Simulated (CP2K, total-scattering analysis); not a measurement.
## Assigning the peaks of a pair distribution function

The sample: Al2O3 (Al 40.0, O 60.0 atom %) at 2500 K, fixed volume, ρ₀ = 0.0842 Å⁻³. The data come from ab initio molecular dynamics with CP2K (PBE, Gaussian and plane waves, DZVP-MOLOPT-SR basis, GTH potentials, 400 Ry, CSVR thermostat, no spin, fixed volume). The average runs over 0.63 ps of 70 atoms, so shells between rare elements are rough. Mean temperature 2443 K, largest m.s.d. 1.55 Å², energy drift -12 meV an atom (last third less first, no steady trend); the first quarter of the run is discarded. Start: last frame of a classical run of this cell at the same density and temperature. So short a stretch relaxes bonds and nearest shells but still remembers its start. It is a liquid as far as so short a run tells.

The totals are in Faber–Ziman form. Below 4 Å⁻¹ the partials are summed on the cell's own reciprocal vectors (from 0.67 Å⁻¹) and folded with a Gaussian of σ = 0.15 Å⁻¹; above it they are transforms of g(r) out to 6.4 Å, tapered over the last 40 %. The fold lowers sharp peaks, and with so few vectors their positions are good to about 0.1 Å⁻¹. X-rays take neutral-atom form factors, neutrons coherent lengths (Al 3.449, O 5.8037 fm). G(r) = 4πrρ₀[g(r) − 1] carries the resolution of a Lorch-windowed transform up to 20 Å⁻¹. The patterns are simulated, not measured. The cell is small: beyond half the box only the part of each shell inside it is counted, and low-Q values rest on few vectors.

| Q (Å⁻¹) | X-ray | neutron |
| --- | --- | --- |
| 0.6 | 0.05 | 0.04 |
| 0.9 | 0.10 | 0.08 |
| 1.2 | 0.23 | 0.17 |
| 1.5 | 0.46 | 0.33 |
| 1.8 | 0.71 | 0.48 |
| 2.1 | 0.81 | 0.54 |
| 2.4 | 0.77 | 0.86 |
| 2.7 | 0.67 | 1.13 |
| 3.0 | 0.71 | 0.97 |
| 3.3 | 0.87 | 0.87 |
| 3.6 | 1.03 | 0.95 |
| 3.9 | 1.15 | 1.01 |
| 4.2 | 1.34 | 1.18 |
| 4.5 | 1.36 | 1.26 |
| 4.8 | 1.21 | 1.22 |
| 5.1 | 0.99 | 1.08 |
| 5.4 | 0.83 | 0.94 |
| 5.7 | 0.80 | 0.84 |
| 6.0 | 0.84 | 0.81 |
| 6.3 | 0.88 | 0.85 |
| 6.6 | 0.93 | 0.92 |
| 6.9 | 1.00 | 1.01 |
| 7.2 | 1.07 | 1.08 |
| 7.5 | 1.12 | 1.12 |
| 7.8 | 1.12 | 1.11 |
| 8.1 | 1.08 | 1.07 |
| 8.4 | 1.02 | 1.02 |
| 8.7 | 0.97 | 0.98 |
| 9.0 | 0.94 | 0.95 |
| 9.3 | 0.93 | 0.94 |
| 9.6 | 0.94 | 0.94 |
| 9.9 | 0.97 | 0.96 |
| 10.2 | 0.99 | 0.99 |
| 10.5 | 1.01 | 1.01 |
| 10.8 | 1.02 | 1.03 |
| 11.1 | 1.04 | 1.03 |
| 11.4 | 1.04 | 1.03 |
| 11.7 | 1.03 | 1.03 |
| 12.0 | 1.01 | 1.01 |

G(r):

```tsv
r (Å)	X-ray	neutron
1.0	-1.06	-1.04
1.1	-1.16	-1.15
1.2	-1.23	-1.25
1.3	-1.32	-1.36
1.4	-1.37	-1.43
1.5	-1.11	-1.22
1.6	-0.12	-0.41
1.7	1.26	0.73
1.8	2.08	1.38
1.9	1.78	1.10
2.0	0.69	0.16
2.1	-0.36	-0.72
2.2	-0.98	-1.14
2.3	-1.25	-1.13
2.4	-1.25	-0.78
2.5	-1.06	-0.28
2.6	-0.76	0.21
2.7	-0.43	0.59
2.8	-0.15	0.82
2.9	0.06	0.88
3.0	0.21	0.76
3.1	0.39	0.58
3.2	0.57	0.40
3.3	0.66	0.22
3.4	0.57	0.03
3.5	0.37	-0.15
3.6	0.14	-0.27
3.7	-0.02	-0.32
3.8	-0.08	-0.33
3.9	-0.04	-0.32
4.0	0.03	-0.27
4.1	0.12	-0.20
4.2	0.20	-0.12
4.3	0.29	0.00
4.4	0.34	0.11
4.5	0.31	0.17
4.6	0.20	0.16
4.7	0.06	0.15
4.8	-0.05	0.18
4.9	-0.11	0.23
5.0	-0.15	0.25
5.1	-0.18	0.22
5.2	-0.18	0.19
5.3	-0.15	0.20
5.4	-0.05	0.23
5.5	0.11	0.25
5.6	0.25	0.21
5.7	0.27	0.10
```

**Question.** Which pairs make the maxima of G(r) below 4.5 Å, and what can the data say of the number of neighbours?

Each pair enters with the weight ci cj fi fj (2 − δij)/⟨f⟩², taking f = Z for X-rays at Q = 0: O–O 0.23 / 0.51; Al–O 0.50 / 0.41; Al–Al 0.27 / 0.08 (X-ray / neutron).

| radiation | maximum (Å) | G (Å⁻²) | pairs that make it (share of the curvature of G, each pair at the same resolution) |
| --- | --- | --- | --- |
| X-ray | 1.82 | 2.14 | Al–O 99 % |
| X-ray | 3.30 | 0.66 | Al–Al 98 % |
| X-ray | 4.42 | 0.34 | Al–O 100 % |
| neutron | 1.82 | 1.42 | Al–O 100 % |
| neutron | 2.88 | 0.88 | O–O 97 % |

The first neutron peak is mostly one pair, so its area estimates the neighbours: ∫ r [G + 4πρ₀r] dr from 1.34 to 2.37 Å is 3.18, and times c(O)/weight = 0.600/0.406 gives 4.7 O around each Al; the count from the coordinates is 4.76.

From the coordinates:

| pair | first peak (Å) | g there | first minimum (Å) | g there | neighbours |
| --- | --- | --- | --- | --- | --- |
| Al–O | 1.79 | 5.2 | 2.68 | 0.25 | 4.8 O per Al, 3.2 Al per O |
| O–O | 2.85 | 2.1 | 4.14 | 0.63 | 13.8 |
| Al–Al | 3.25 | 2.2 | 4.18 | 0.65 | 9.8 |

Bonded neighbours (only these pairs count: cutoffs Al–O 2.68 Å): Al: 3 0.5 %, 4 34 %, 5 51 %, 6 14 %; O: 2 9.4 %, 3 64 %, 4 26 %, 5 1.1 %. Oxygen by network formers bound (Si, B, P, Ge and Al count): two 9.4 %, three or more 91 %. O–Al–O peak at 92° and Al–O–Al peak at 92°. These counts come from 15 frames.

Unlike atoms are nearest: the pair functions peak at 1.79 Å (Al–O) and 2.85 Å (O–O). The ratio of these peaks, 1.58 (±0.04), compares with 1.73 for a triangle, 1.63 for a tetrahedron and 1.41 for an octahedron, and Al has 4.8 anions. The weights that differ most between the probes (X-ray, neutron): O–O 0.23 and 0.51, Al–Al 0.27 and 0.08 and Al–O 0.50 and 0.41. At 2.67 Å⁻¹ neutrons show a peak (1.14) where X-rays give 0.68: term by term, w(S − 1) with f = Z as a rough X-ray weight: O–O +0.87 against +0.39, Al–Al +0.10 against +0.33 and Al–O -0.84 against -1.03 (neutron against X-ray).

Run time: 72 min on 8 MPI ranks of Arm Neoverse V1, shared host (CP2K, dynamics, PBE, Al2O3, 70 atoms, basis DZVP).

[Logs are printed without paths, hosts, clocks, repeated set-up lines and the standing remarks that a program may print on its own settings, such as how far it seeks lower states.]
